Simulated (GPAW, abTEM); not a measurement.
## Does bonding show in the electron microscope? SnSe2 monolayer, Se vacancy

Question: image and diffraction simulations usually add up neutral spherical atoms. How large is the error for a SnSe2 monolayer, Se vacancy, in scanning-probe images and phase-contrast images?

The sheet lies in the middle of a cell with vacuum above and below. All numbers are calculated.

### 1. Relax the structure

The density hangs on the geometry, so the atoms are relaxed first, from slightly displaced sites so that no symmetry traps them, in the host's fixed cell.

Settings: GPAW 26.7.0, PBE, 400 eV, 1×1×1 k-points, Fermi–Dirac width 0.05 eV, BFGS to 0.05 eV/Å.

```console
$ OMP_NUM_THREADS=1 mpirun -n 4 gpaw python run.py > gpaw.log
```

```text
BFGS:    0     -136.549182        0.783046
BFGS:    1     -136.607297        0.772199
BFGS:    2     -136.825433        0.447142
BFGS:    3     -136.845457        0.443486
...
BFGS:   20     -137.084693        0.051283
BFGS:   21     -137.085390        0.050902
BFGS:   22     -137.086072        0.039635
cell  11.6100 13.4061 12.4000  90.00 90.00 90.00
```

After 22 steps the energy has changed by -0.537 eV; the last force printed is 0.040 eV/Å. It took 24 min on 4 cores of Arm Neoverse N1 (shared host), peak memory 1.4 GiB.

Shortest distances after relaxation: Se–Sn 2.577 Å, Se–Se 3.678 Å, Sn–Sn 3.685 Å.

### 2. Density and charge transfer

Fast electrons feel the potential of the nuclei and of all the electrons, so the PAW density is rebuilt with its core regions. Subtracting spherical free atoms from the same code cancels the cores and leaves the deformation density Δρ, the part due to bonding.

Settings: PBE, 500 eV, 1×1×1 k-points, Fermi–Dirac width 0.05 eV; supercell of 35 atoms.

```console
$ OMP_NUM_THREADS=1 mpirun -n 4 gpaw python run.py > gpaw.log
```

```text
|iter:   1|       0s | -141.279401 | +0.22 |       |
|iter:   2|       7s | -140.849052 | -1.39 | -1.19 |
|iter:   3|      14s | -139.254108 | -1.62 | -1.26 |
...
|iter:  12|      78s | -138.676650c| -6.44 | -4.02c|
|iter:  13|      85s | -138.676647c| -7.06 | -4.34c|
|iter:  14|      91s | -138.676650c| -7.62c| -4.66c|
```

```text
grid (120, 140, 128)  electrons 1382.000  moved by bonding 7.207 e
deformation density beyond 0.5 A of the nuclei: max 0.116, min -0.080 e/A^3
```

Deformation density in a plane through the shortest contact of the Sn atom at the origin, in 0.01 e/Å³ (clipped at ±99); x from -1.6 to 4.2 Å, y from 2.4 down to -2.4 Å:

```text
  0   0  -1   .   .  -1   7   5  -2  -2   .   .  -3  -2   6   8
  0   0   0  -1   0   3   4   2  -2  -6  -4  -3  -6  -2   1   3
  0   1   4   8   8   5   2   0  -1   0   2   3   1  -1  -1   0
  0   1   3   6   5   2  -1  -1   1   4   8   9   5   1  -1  -1
 -1  -1  -1  -2  -2  -5  -4   0   3   3   3   5   4   0  -1  -1
 -2  -2  -3   0   .   1  -5   3   8   0  -6   .   0  -1  -1  -1
 -2  -3  -1   .   .   .  -4   6  11   1   .   .   .   1  -1  -1
 -2  -2  -3   0   .   0  -5   4   8   3  -3   .   5   2   0  -1
 -1  -1  -1  -3  -2  -5  -4   0   3   1   0   2   3   1   0   0
  0   0   2   5   5   2  -1  -1   0   0   0   0   0   0   0   0
  1   2   4   8   9   5   1  -1  -1  -1   0   0   0   0   0   0
  2   3   1   0   2   2   0  -1  -1   0   0   0   0   0   0   0
  6   5  -4   .   .  -2  -1  -1  -1   0   0   0   0   0   0   0
```

Atoms in or within 0.15 Å of the plane: Sn (0.0, 0.0), Se (2.6, 0.0) Å. Dots mark points within about 0.45 Å of a nucleus; large values next to them are atomic features.

Along the shortest contact from the Sn atom at the map's origin, Sn–Se at 2.61 Å, Δρ is +0.10 e/Å³ at the midpoint and highest, +0.11, 1.50 Å from Sn (points within 0.5 Å of a nucleus left out): a bond charge, the mark of covalency, pulled towards Se. At the midpoints of other shortest contacts it is +0.11 (Sn–Se, 2.58 Å) e/Å³. Point values carry grid noise of about 0.01 e/Å³. The run needed 14 iterations, 2.6 min.

Atoms whose charge stands out: Sn8 +0.308, Sn6 +0.266, Se19 -0.158, Se15 -0.135, Sn12 +0.270, Se23 -0.155 e; averages by element: Sn +0.280, Se -0.146 e.

### 3. Scanning probe: integrated centre of mass and ABF

The integrated centre-of-mass signal follows the projected potential of a thin sample, so it responds to any shift of charge; annular bright field is given beside it. The probe is focused on the sheet.

Settings: abTEM 1.0.9, 80 kV, 1×1×1 cells, grid 84×97, 12 slices, atoms at rest, semi-angle 30 mrad, ABF 15–30 mrad, Gaussian source blur σ = 0.25 Å; iCOM in arbitrary units. Columns, named by their atoms per repeat: vacancy (5.80, 7.71), Se_1st (5.79, 5.66), Sn_2nd (7.91, 6.59), Se_3rd (2.00, 7.78), Sn_4th (5.81, 3.36), Sn_far (11.61, 13.37), Se_far (11.60, 2.21), void (0.58, 3.35) Å; 'void' is a point in the widest open channel, away from the defect; 1st, 2nd and so on count shells round it.

```csv
column,"iCOM − void, atoms",bonded,change (%),"ABF, atoms (%)",bonded (%)
vacancy,-0.0066,-0.0056,-,72.19,72.20
Se_1st,0.0202,0.0204,+0.9,70.34,70.34
Sn_2nd,0.0309,0.0316,+2.3,67.85,67.82
Se_3rd,0.0210,0.0210,+0.2,69.58,69.58
Sn_4th,0.0308,0.0314,+1.7,67.92,67.89
Sn_far,0.0307,0.0312,+1.5,68.04,68.01
Se_far,0.0207,0.0205,-0.9,70.37,70.37
```

Against the void, Se_far changes by -0.9 % and Sn_2nd by +2.3 %. Screening by site charges alone doesn't account for these signs and sizes; the redistribution between atoms, bonds and voids matters as well. At these points the largest ABF change is 0.031 % of the beam. Time: 41 s.

### 4. Phase-contrast images through focus

Defocus sets how strongly, and with which sign, the lens passes each spatial frequency; bonding changes the potential mostly at the lowest ones. Defocus counts from the exit plane, 5.4 Å below the sheet's middle.

Settings: abTEM 1.0.9, 80 kV, 1×1×1 cells, grid 146×168, 12 slices, atoms at rest, Cs 10 μm, focal spread 20 Å, aperture 35 mrad; positive defocus is underfocus. Intensity relative to vacuum, independent atoms / with bonding. Columns, named by their atoms per repeat: vacancy (5.80, 7.71), Se_1st (5.79, 5.66), Sn_2nd (7.91, 6.59), Se_3rd (2.00, 7.78), Sn_4th (5.81, 3.36), Sn_far (11.61, 13.37), Se_far (11.60, 2.21), void (0.58, 3.35) Å; 'void' is a point in the widest open channel, away from the defect; 1st, 2nd and so on count shells round it.

| defocus (Å) | vacancy | Se_1st | Sn_2nd | Se_3rd | Sn_4th | void |
| --- | --- | --- | --- | --- | --- | --- |
| -200 | 1.268 / 1.275 | 1.299 / 1.298 | 1.535 / 1.541 | 1.376 / 1.374 | 1.496 / 1.504 | 0.790 / 0.790 |
| -130 | 0.593 / 0.596 | 0.684 / 0.680 | 0.821 / 0.827 | 0.628 / 0.624 | 0.839 / 0.846 | 1.127 / 1.126 |
| 40 | 0.947 / 0.946 | 0.832 / 0.833 | 0.794 / 0.792 | 0.781 / 0.782 | 0.780 / 0.777 | 1.107 / 1.108 |
| 130 | 1.224 / 1.219 | 1.194 / 1.200 | 1.178 / 1.171 | 1.263 / 1.267 | 1.192 / 1.185 | 0.888 / 0.889 |
| 200 | 1.217 / 1.214 | 1.116 / 1.121 | 0.973 / 0.967 | 1.109 / 1.113 | 0.986 / 0.978 | 0.976 / 0.976 |

The largest change at any listed point, and its share of that image's contrast range (maximum minus minimum): 0.008 (1 %) at -200 Å, 0.007 (1 %) at -130 Å, 0.003 (1 %) at 40 Å, 0.008 (1 %) at 130 Å, 0.008 (2 %) at 200 Å.

### 5. Answer

Putting the DFT potential in place of independent atoms changes iCOM column contrast by -0.9 to +2.3 % and phase contrast by up to 2 % of its range. The bond at the defect, Sn–Se, has Δρ = +0.10 e/Å³ at its midpoint, a covalent bond charge. Limits: the bonding term is static and added to Lobato atoms; no inelastic scattering; a small supercell, so defects interact.

[Outputs are excerpts: Python notices, other lines and further rows are left out; steps that failed or that the build refused (PBEsol, TPSS) are not shown.]

[Logs are printed without paths, hosts, clocks, repeated set-up lines and the standing remarks that a program may print on its own settings, such as how far it seeks lower states.]
